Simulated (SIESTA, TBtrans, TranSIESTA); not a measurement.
# 2 layers of W in Cu(111), on the host's in-plane sites (partly relaxed at zero bias, lead layers held): electron transport, part 2 of 4

A study of how the conductance of 2 layers of W in Cu(111), on the host's in-plane sites (partly relaxed at zero bias, lead layers held) changes with the level of theory. The current runs along the third cell vector; the first and last atoms are layers of the leads.

SIESTA 5.4.2, TranSIESTA 5.4.2 and TBtrans 5.4.2; PBE, numerical atomic orbitals (DZP), PseudoDojo norm-conserving files converted to PSML; periodic bulk run (the session's first sound run).

So far. Step 2 (Relaxing the channel): One of the self-consistent cycles on the way hit its cap; the geometry one move past that of the least force is carried on. Step 3 (One principal layer of the lead): SIESTA lists orbital radii in bohr. The longest on the lead's atoms, 6.29 bohr, is 3.33 Å, so two such orbitals overlap up to 6.66 Å; the nearest atoms of layers two apart are 8.54 Å apart. The projectors of the pseudopotentials let the Hamiltonian reach a little farther than the overlap.

In doubt: a PseudoDojo file used here is known to give poor structures and forces, which bears on pressures, cells, forces and phonons.

**4. Self-consistent junction, 0 V**

This step: PBE, numerical atomic orbitals (DZP), PseudoDojo norm-conserving files converted to PSML; open system by non-equilibrium Green functions (TranSIESTA 5.4.2).

System of this step: 2 layers of W in Cu(111), on the host's in-plane sites as built, then partly relaxed. The cell holds 15 atoms: 13 Cu and 2 W. Cell: a = 2.574 Å, b = 2.574 Å, c = 32.925 Å, α = 90.0°, β = 90.0°, γ = 60.0°. Regions: left electrode layer, 3 atoms (3 Cu); scattering region, 9 atoms (7 Cu and 2 W); right electrode layer, 3 atoms (3 Cu). The structure's axis is c.

The scattering region is made self-consistent with the leads attached; the density comes from a contour in the complex plane, and the charge is free to flow in or out.

DEV.fdf

```
SystemLabel DEV
NumberOfAtoms 15
NumberOfSpecies 2
%block ChemicalSpeciesLabel
  1 29 Cu
  2 74 W
%endblock ChemicalSpeciesLabel
LatticeConstant 1.0 Ang
%block LatticeVectors
  2.573869 0.000000 0.000000
  1.286934 2.229036 0.000000
  0.000000 0.000000 32.925245
%endblock LatticeVectors
AtomicCoordinatesFormat Ang
%block AtomicCoordinatesAndAtomicSpecies
  0.000000 0.000000 1.050777 1
  1.286934 0.743012 3.152332 1
  2.573869 1.486024 5.253887 1
  0.000000 0.000000 7.355289 1
  1.286935 0.743013 9.443582 1
  2.573859 1.486018 11.546787 1
  -0.000001 -0.000001 14.057024 2
  1.286934 0.743013 16.760039 2
  2.573831 1.486001 19.253755 1
  -0.000001 -0.000001 21.379604 1
  1.286934 0.743012 23.468193 1
  2.573869 1.486024 25.570269 1
  0.000000 0.000000 27.671357 1
  1.286934 0.743012 29.772912 1
  2.573869 1.486024 31.874467 1
%endblock AtomicCoordinatesAndAtomicSpecies
XC.Functional GGA
XC.Authors PBE
PAO.BasisSize DZP
PAO.EnergyShift 0.01 Ry
PAO.SplitNorm 0.15
Mesh.Cutoff 300 Ry
ElectronicTemperature 300 K
Spin non-polarized
MaxSCFIterations 200
SCF.MustConverge true
SCF.DM.Tolerance 0.002
SCF.H.Tolerance 0.03 eV
TS.SCF.DM.Tolerance 0.0001
TS.SCF.H.Tolerance 2.205e-04 Ry
SCF.Mixer.Method Pulay
SCF.Mixer.Weight 0.05
SCF.Mixer.History 10
WriteMullikenPop 1
%block kgrid.MonkhorstPack
  10 0 0 0.0
  0 10 0 0.0
  0 0 2 0.0
%endblock kgrid.MonkhorstPack
%block TS.Elecs
  Left
  Right
%endblock TS.Elecs
%block TS.Elec.Left
  HS ELEC.TSHS
  DM-init bulk
  chemical-potential Left
  semi-inf-direction -A3
  electrode-position 1
  bulk true
  Eta 0.0001 eV
  Out-of-core true
  tbt.Out-of-core false
%endblock TS.Elec.Left
%block TS.Elec.Right
  HS ELEC.TSHS
  DM-init bulk
  chemical-potential Right
  semi-inf-direction +A3
  electrode-position end -1
  bulk true
  Eta 0.0001 eV
  Out-of-core true
  tbt.Out-of-core false
%endblock TS.Elec.Right
%block TS.ChemPots
  Left
  Right
%endblock TS.ChemPots
%block TS.ChemPot.Left
  mu V/2
  contour.eq
    begin
      C-Left
      T-Left
    end
%endblock TS.ChemPot.Left
%block TS.Contour.C-Left
  part circle
  from -130.0 eV + V/2 to -10 kT + V/2
  points 40
  method g-legendre
%endblock TS.Contour.C-Left
%block TS.Contour.T-Left
  part tail
  from prev to inf
  points 10
  method g-fermi
%endblock TS.Contour.T-Left
%block TS.ChemPot.Right
  mu -V/2
  contour.eq
    begin
      C-Right
      T-Right
    end
%endblock TS.ChemPot.Right
%block TS.Contour.C-Right
  part circle
  from -130.0 eV - V/2 to -10 kT - V/2
  points 40
  method g-legendre
%endblock TS.Contour.C-Right
%block TS.Contour.T-Right
  part tail
  from prev to inf
  points 10
  method g-fermi
%endblock TS.Contour.T-Right
TS.Elecs.Neglect.Principal true
TS.Contours.Eq.Pole 2.5 eV
%block TS.Contours.nEq
  neq
%endblock TS.Contours.nEq
%block TS.Contour.nEq.neq
  part line
  from -|V|/2 - 5 kT to |V|/2 + 5 kT
  delta 0.02 eV
  method mid-rule
%endblock TS.Contour.nEq.neq
Diag.ParallelOverK true
SaveElectrostaticPotential true
DM.UseSaveDM true
SolutionMethod transiesta
TS.Voltage 0 eV
TS.SCF.dQ.Converge false
TS.Contours.nEq.Eta 0.005 eV
```

The run is started by

```sh
$ OMP_NUM_THREADS=1 mpirun -n 4 siesta DEV.fdf > dzp.scf0.out
```

The program printed:

```text
[set-up: chosen lines alone; mixer, timer, moment and ruler lines and repeats of a warning are left out throughout]
                           *  WELCOME TO SIESTA  *
reinit: Reading from file DEV.fdf
reinit: System Label: DEV
Semicore shell(s) with  8 electrons included in the valence for Cu
Semicore shell(s) with  8 electrons included in the valence for W
# WARNING: This information might be incomplete!
siesta: System type = bulk
initatomlists: Number of atoms, orbitals, and projectors:     15   285   298
redata: Spin configuration                          = none
redata: Mesh Cutoff                                 =   300.0000 Ry
redata: Max. number of SCF Iter                     =      200
Total number of electrons:   275.000000
siesta: k-grid: Number of k-points = 116
Electrode: Left has very few k-points in the semi-infinite direction, at least 20 is recommended.
ts: Voltage                                         =    0.0000 Volts
ts: Electronic temperature                          =  300.000000 K
ts: Solution method                                 =    BTD
ts:           >> Electrodes <<
ts: >> Left
ts:   Semi-infinite direction for electrode         = negative wrt. E3
ts:   Chemical shift                                =    0.000000 eV
ts:   Electronic temperature                        =  300.000000 K
ts:   Bulk H, S in electrode region                 =    T
ts: >> Right
ts:   Semi-infinite direction for electrode         = positive wrt. E3
ts:   Chemical shift                                =    0.000000 eV
ts:   Electronic temperature                        =  300.000000 K
ts:   Bulk H, S in electrode region                 =    T
ts:            >> Residual contour <<
ts:    Number of poles                              =   16
ts:          >> Equilibrium contour <<
 Left principal cell is perfect!
 Right principal cell is perfect!
Attempting to read DM, EDM from TSDE file... Failed...
Attempting to read DM from file... Failed...
transiesta: Initialization run using siesta
InitMesh: MESH = 24 x 24 x 360 = 207360
InitMesh: Mesh cutoff (required, used) =   300.000   320.398 Ry
[...]
iscf     Eharris(eV)        E_KS(eV)     FreeEng(eV)     dDmax    Ef(eV) dHmax(eV)
   scf:    1   -58750.441329   -67059.256407   -67059.367873  2.870255  3.233131**********
   scf:    2   333472.201915    51889.564796    51889.553519 48.569716 29.412314**********
   scf:    3  -104192.531622   -59970.885502   -59970.915069 48.685545  5.679890**********
   scf:    4   -73981.445842   -70702.202501   -70702.221422  1.785839  2.742835399.386386
   scf:    5   -70667.178465   -70782.936607   -70782.955141  0.175244  2.577241354.823792
   scf:    6   -71087.288237   -70984.972173   -70984.999516  0.167535  2.161549231.597296
   scf:    7   -71089.022284   -71102.338787   -71102.364096  0.168574  1.353607 51.089676
   scf:    8   -70860.959459   -71045.670160   -71045.684353  0.391606 -0.569737203.433775
   scf:    9   -71224.114999   -71163.436786   -71163.457557  0.277561 -1.337970 62.971259
   scf:   10   -71178.665160   -71181.502141   -71181.520029  0.192452 -2.225747 13.436103
   scf:   11   -71180.382863   -71181.047456   -71181.064904  0.024926 -2.298282 19.912969
   scf:   12   -71181.658395   -71182.038625   -71182.055286  0.035037 -2.393271  1.926058
   scf:   13   -71182.083012   -71182.067663   -71182.084516  0.004167 -2.383240  2.991855
   scf:   14   -71182.188788   -71182.155080   -71182.171678  0.028440 -2.412549  0.872871
   scf:   15   -71182.195184   -71182.180515   -71182.197050  0.026780 -2.458647  1.114910
   scf:   16   -71182.178792   -71182.183046   -71182.199571  0.015094 -2.503873  1.207297
   scf:   17   -71182.189818   -71182.188085   -71182.204597  0.012728 -2.519966  1.518702
   scf:   18   -71182.150533   -71182.184609   -71182.201281  0.005385 -2.529747  1.828967
   scf:   19   -71182.193589   -71182.194877   -71182.211447  0.005880 -2.544769  0.153117
   scf:   20   -71182.195881   -71182.195595   -71182.212146  0.003760 -2.556917  0.418773
   scf:   21   -71182.197025   -71182.196441   -71182.212994  0.003624 -2.567927  0.223509
   scf:   22   -71182.196514   -71182.196494   -71182.213059  0.002110 -2.576478  0.213897
   scf:   23   -71182.196526   -71182.196513   -71182.213089  0.001184 -2.583832  0.191437
   scf:   24   -71182.196680   -71182.196613   -71182.213205  0.001433 -2.592793  0.107489
[... further lines left out ...]
ts-q:   160.769    56.763     0.247    56.763     0.235  0.142E-01
ts-scf:    7   -79921.831327   -79921.890446   -79921.890446  0.000896 -2.604372  0.921841
ts-q:   160.764    56.763     0.239    56.763     0.235  0.140E-02
ts-scf:    8   -79921.629368   -79921.769090   -79921.769090  0.003074 -2.604372  0.393658
ts-q:   160.765    56.763     0.238    56.763     0.235  0.119E-02
ts-scf:    9   -79921.760346   -79921.764917   -79921.764917  0.000528 -2.604372  0.298022
ts-q:   160.766    56.763     0.237    56.763     0.237  0.296E-02
ts-scf:   10   -79921.804297   -79921.783714   -79921.783714  0.000905 -2.604372  0.136780
ts-q:   160.764    56.763     0.234    56.763     0.237 -0.148E-02
ts-scf:   11   -79921.668361   -79921.728878   -79921.728878  0.000944 -2.604372  0.035801
ts-q:   160.764    56.763     0.234    56.763     0.237 -0.241E-02
ts-scf:   12   -79921.685174   -79921.707613   -79921.707613  0.000379 -2.604372  0.040449
ts-q:   160.764    56.763     0.235    56.763     0.237 -0.772E-03
ts-scf:   13   -79921.739790   -79921.722693   -79921.722693  0.000216 -2.604372  0.005463
ts-q:   160.764    56.763     0.235    56.763     0.237 -0.759E-03
ts-scf:   14   -79921.701924   -79921.712301   -79921.712301  0.000258 -2.604372  0.014407
ts-q:   160.764    56.763     0.234    56.763     0.237 -0.867E-03
ts-scf:   15   -79921.707397   -79921.709916   -79921.709916  0.000070 -2.604372  0.010464
ts-q:   160.764    56.763     0.234    56.763     0.237 -0.977E-03
ts-scf:   16   -79921.708352   -79921.709202   -79921.709202  0.000122 -2.604372  0.005976
ts-q:   160.764    56.763     0.234    56.763     0.237 -0.101E-02
ts-scf:   17   -79921.712089   -79921.710665   -79921.710665  0.000041 -2.604372  0.003186
ts-q:   160.764    56.763     0.235    56.763     0.237 -0.986E-03
ts-scf:   18   -79921.714824   -79921.712731   -79921.712731  0.000035 -2.604372  0.002280
SCF Convergence by DM+H criterion
max |DM_out - DM_in|         :     0.0000348198
max |H_out - H_in|      (eV) :     0.0022795991
     Q(TS) - Q(dev)          :    -0.0009858530
SCF cycle converged after 18 iterations
[...]
siesta: E_KS(eV) =           -71182.1763
[...]
Max    0.670288    constrained
[...]
Max    0.670288    constrained
[...]
transiesta: Charge distribution, target =    275.00000
Total charge                  [Q]  :    274.99901
Device                        [D]  :    160.76430
Left                          [E1] :    56.76342
Left                 / device [C1] :     0.23451
Right                         [E2] :    56.76342
Right                / device [C2] :     0.23679
Other                         [O]  :      0.23658
Excess charge                [dQ]  : -9.85853E-04
[...]
siesta: Final energy (eV):
siesta:  Band Struct. =  -10336.853581
siesta:       Kinetic =   31861.020632
siesta:       Hartree =   35665.645603
siesta:         Edftu =       0.000000
siesta:       Eso     =       0.000000
siesta:    Ext. field =       0.000000
siesta:         Exch. =   -8672.643632
siesta:         Corr. =    -476.364629
siesta:     Bulk bias =       0.000000
siesta:   Exch.-corr. =   -9149.008262
siesta:  Ion-electron = -104379.657946
siesta:       Ion-ion =  -25180.176284
siesta:       Ekinion =       0.000000
siesta: D3 dispersion =       0.000000
siesta:         Total =  -71182.176257
ts:         E-dN  =       0.000000
ts:     Band Stru =   -5961.571051
ts:       Kinetic =   17673.480820
ts:      Ion-elec =  -98931.654608
ts:         Total =  -79921.712731
siesta:         Fermi =      -2.604372
siesta: Atomic forces (eV/Ang):
siesta:      1    0.000000    0.000000   -0.001658
siesta:      2   -0.000004   -0.000002   -0.015730
siesta:      3   -0.000035   -0.000019    0.240956
siesta:      4    0.000013    0.000008   -0.052572
siesta:      5   -0.000011   -0.000008    0.067668
siesta:      6    0.000011    0.000009    0.670288
siesta:      7   -0.000055   -0.000033    0.621878
siesta:      8    0.000032    0.000016   -0.650805
siesta:      9   -0.000249   -0.000139   -0.592371
siesta:     10    0.000004    0.000003   -0.117287
siesta:     11   -0.000001   -0.000000    0.056212
siesta:     12   -0.000006   -0.000002    0.009217
siesta:     13    0.000026    0.000014   -0.260509
siesta:     14    0.000006    0.000003    0.024927
siesta:     15    0.000001   -0.000001    0.001463
siesta: ----------------------------------------
siesta:    Tot   -0.000268   -0.000152    0.001676
[...]
WARNING: BASIS_ENTHALPY and BASIS_HARRIS_ENTHALPY files are deprecated. They will be removed in future releases.
[...]
Mulliken Atomic Populations:
Atom #   charge [q] valence [e]  Species
     1    -0.000000   19.000000  Cu
     2     0.000154   18.999846  Cu
     3     0.000882   18.999118  Cu
     4    -0.003779   19.003779  Cu
     5    -0.000181   19.000181  Cu
     6    -0.094358   19.094358  Cu
     7     0.098525   13.901475  W
     8     0.097846   13.902154  W
     9    -0.096810   19.096810  Cu
    10     0.002853   18.997147  Cu
    11    -0.005317   19.005317  Cu
    12     0.001273   18.998727  Cu
    13    -0.000342   19.000342  Cu
    14     0.000239   18.999761  Cu
    15    -0.000000   19.000000  Cu
--------------------
 Total     0.000986
[...]
Job completed
Job completed
```

The job ended after 2.8 min (4 MPI ranks of Arm Neoverse V2, shared host; peak memory 0.89 GiB).

Numbers from this step:

| Quantity | Value |
| --- | --- |
| orbitals | 285 |
| excess charge of the open region | -9.86e-4 e |

The open region is not held to a fixed charge; it ends 9.9e-4 electron under neutrality, which is small. The largest force on an atom between the electrode layers and over 3 Å from them is 0.67 eV/Å.

**5. Transmission at zero bias**

This step: PBE, numerical atomic orbitals (DZP), PseudoDojo norm-conserving files converted to PSML; open system by non-equilibrium Green functions (TBtrans 5.4.2).

T(E) comes from the Green function of the saved Hamiltonian with both leads attached, energy by energy.

TBT.fdf

```
TS.Voltage 0 eV
%block TBT.k
  20 0 0 0.0
  0 20 0 0.0
  0 0 1 0.0
%endblock TBT.k
%block TBT.Contour.line
  from -0.62 eV to 0.62 eV
  delta 0.04 eV
  method mid-rule
%endblock TBT.Contour.line
TBT.T.Bulk true
TBT.DOS.Gf true
TBT.T.Eig 0
TBT.Elecs.Eta 0.0001 eV
%include DEV.fdf
```

The run is started by

```sh
$ OMP_NUM_THREADS=1 mpirun -n 4 tbtrans TBT.fdf > dzp.tbt0.out
```

The program printed:

```text
[set-up: chosen lines alone; mixer, timer, moment and ruler lines and repeats of a warning are left out throughout]
                           *  WELCOME TO TBtrans  *
reinit: Reading from file TBT.fdf
reinit: System Label: DEV
tbt: Number of transport k-points = 202
tbt: Electronic temperature (reference)             =  300.0000 K
tbt: No applied bias
tbt:           >> Electrodes <<
tbt: >> Left
tbt:   Chemical shift                               =    0.000000 eV
tbt:   Electronic temperature                       =  300.000000 K
tbt:   Electrode self-energy imaginary Eta          =  0.1000E-03 eV
tbt: >> Right
tbt:   Chemical shift                               =    0.000000 eV
tbt:   Electronic temperature                       =  300.000000 K
tbt:   Electrode self-energy imaginary Eta          =  0.1000E-03 eV
ts:              >> TBtrans contour <<
 Left principal cell is perfect!
 Right principal cell is perfect!
Region (9): [A]-device
  [ 4 -- 12 ]
  [ 1 -- 3 ]
  [ 4 -- 6 ]
  [ 13 -- 15 ]
  [ 10 -- 12 ]
Region (4): [TRI] device region
tbt: [memory] sum of electrode and sparse: 5.305 MB
tbt: Estimated file size of DEV.TBT.nc: 6.892 MB
[...]
Currents (ensure entire Fermi function window):
Left -> Right, V [V] / I [A]:  0.00000     V /  0.00000     A
Left -> Right, V [V] / P [W]:  0.00000     V /  0.00000     W
```

Elapsed: 38 s, on 4 MPI ranks; peak memory 0.22 GiB.

Numbers from this step:

```
transmission at the Fermi level : 0.4254
open channels of the lead       : 0.8022
conductance                     : 0.4247 G₀
conductance per area            : 5.74e14 S/m²
```

One spin. The transmission by energy, zero at the Fermi level:

energy (eV), transmission and a bar from the least value:
```
   -0.600      0.350 
   -0.560      0.353 #
   -0.480      0.366 #####
   -0.440      0.374 #######
   -0.360      0.381 #########
   -0.320      0.414 ###################
   -0.240      0.446 ############################
   -0.200      0.452 ##############################
   -0.160      0.446 ############################
   -0.080      0.427 #######################
   -0.040      0.434 #########################
    0.000      0.425 ######################
    0.040      0.418 ####################
    0.080      0.412 ##################
    0.160      0.403 ################
    0.200      0.400 ###############
    0.240      0.397 ##############
    0.320      0.397 ##############
    0.360      0.402 ###############
    0.440      0.402 ###############
    0.480      0.412 ##################
    0.520      0.423 ######################
    0.560      0.423 ######################
    0.600      0.418 ####################
```

At the mean Fermi level; k in fractions of b1, b2. Transmission by k, the first 40 of 202 rows:

```csv
k1,k2,weight,t
-0.45,1.55e-17,0.005,0.8173
-0.4,3.71e-17,0.005,0.991
-0.35,-1.19e-17,0.005,0.9985
-0.3,1.07e-17,0.005,0.1405
-0.25,-3.99e-18,0.005,0.6368
-0.2,1.86e-17,0.005,0.1005
-0.15,5.33e-18,0.005,0.01684
-0.1,9.29e-18,0.005,0.01006
-0.05,4.64e-18,0.005,4.21e-12
0,0,0.0025,1.46e-12
0.5,7.98e-18,0.0025,0.7695
-0.45,0.05,0.005,0.7939
-0.4,0.05,0.005,0.9575
-0.35,0.05,0.005,0.9994
-0.3,0.05,0.005,0.08779
-0.25,0.05,0.005,0.9939
-0.2,0.05,0.005,0.2481
-0.15,0.05,0.005,0.03198
-0.1,0.05,0.005,0.01354
-0.05,0.05,0.005,5.52e-10
0,0.05,0.005,4.21e-12
0.05,0.05,0.005,4.21e-12
0.1,0.05,0.005,5.51e-10
0.15,0.05,0.005,0.01354
0.2,0.05,0.005,0.03198
0.25,0.05,0.005,0.2481
0.3,0.05,0.005,0.9939
0.35,0.05,0.005,0.0879
0.4,0.05,0.005,0.9994
0.45,0.05,0.005,0.9575
0.5,0.05,0.005,0.794
-0.45,0.1,0.005,0.7153
-0.4,0.1,0.005,0.8538
-0.35,0.1,0.005,0.9998
-0.3,0.1,0.005,0.1608
-0.25,0.1,0.005,0.9814
-0.2,0.1,0.005,0.4707
-0.15,0.1,0.005,0.0846
-0.1,0.1,0.005,0.01455
-0.05,0.1,0.005,0.01354
```

Mulliken DOS an atom, one spin over height of the atomic layer and energy from the Fermi level.

Ten even steps from '0' (0.098 states/eV) to '9' (0.481 states/eV), each cell a mean:
```
211991122
000990000
000440011
000220000
000330000
000440000
000220000
000220000
000220000
010220100
110220110
111331111
110330111
120440221
221441222
221441223
111441111
010330100
010320100
010220101
010220100
010220101
```
Columns: height of the atomic layer (Å) from 7.36 to 25.6 (not evenly spaced); rows upwards: energy from the Fermi level (eV) from -0.6 to 0.6.

One spin. Open channels of the lead against energy, zero at the Fermi level:

energy (eV), open channels of the lead and a bar from the least value:
```
   -0.600      0.712 ##
   -0.560      0.712 ##
   -0.520      0.697 
   -0.480      0.727 #####
   -0.440      0.727 #####
   -0.400      0.727 #####
   -0.360      0.727 #####
   -0.320      0.757 ##########
   -0.280      0.787 ###############
   -0.240      0.802 #################
   -0.200      0.802 ##################
   -0.160      0.802 ##################
   -0.120      0.802 ##################
   -0.080      0.802 ##################
   -0.040      0.802 ##################
    0.000      0.802 ##################
    0.040      0.802 ##################
    0.080      0.802 ##################
    0.120      0.802 ##################
    0.160      0.787 ###############
    0.200      0.787 ###############
    0.240      0.787 ###############
    0.280      0.787 ###############
    0.320      0.787 ###############
    0.360      0.787 ###############
    0.400      0.787 ###############
    0.440      0.817 ####################
    0.480      0.817 ####################
    0.520      0.817 ####################
    0.560      0.817 ####################
    0.600      0.877 ##############################
```

One spin; device region. The density of states, device by energy, zero at the Fermi level; read off at these points:

energy (eV), density of states, device (states/eV) and a bar from the least value:
```
   -0.600       1.31 ###
   -0.560       1.27 ##
   -0.480       1.34 ####
   -0.440       1.36 #####
   -0.360       1.36 #####
   -0.320       1.54 #########
   -0.240       1.97 #####################
   -0.200       1.84 #################
   -0.160       1.70 ##############
   -0.080       1.50 ########
   -0.040       1.56 ##########
    0.000       1.42 ######
    0.040       1.34 ####
    0.080       1.28 ###
    0.160       1.20 #
    0.200       1.18 
    0.240       1.18 
    0.320       1.37 #####
    0.360       1.33 ####
    0.440       1.27 ##
    0.480       1.37 #####
    0.560       2.31 ##############################
    0.600       2.08 ########################
```

The conductance is 0.425 G0. By hand: With G0 = 2e²/h = 77.48 µS, G = 0.425 × 77.48 µS = 32.9 µS, a resistance of 30.4 kΩ a cell. Per area that is a resistance of 0.00174 Ω µm², or 0.820 fΩ m² once the contact resistance of the lead's 0.8022 channels (thermal mean) is taken off.

(Part 2 of 4 ends here.)

[Logs are printed without paths, hosts, clocks, repeated set-up lines and the standing remarks that a program may print on its own settings, such as how far it seeks lower states.]

[Hosts, paths, dates, database ids (printed as entryN), source tags and the programs' standing remarks are cut or masked in the printed files.]

[The hand estimate by Mott's formula is printed only where it lies within 25 % of the full integral.]
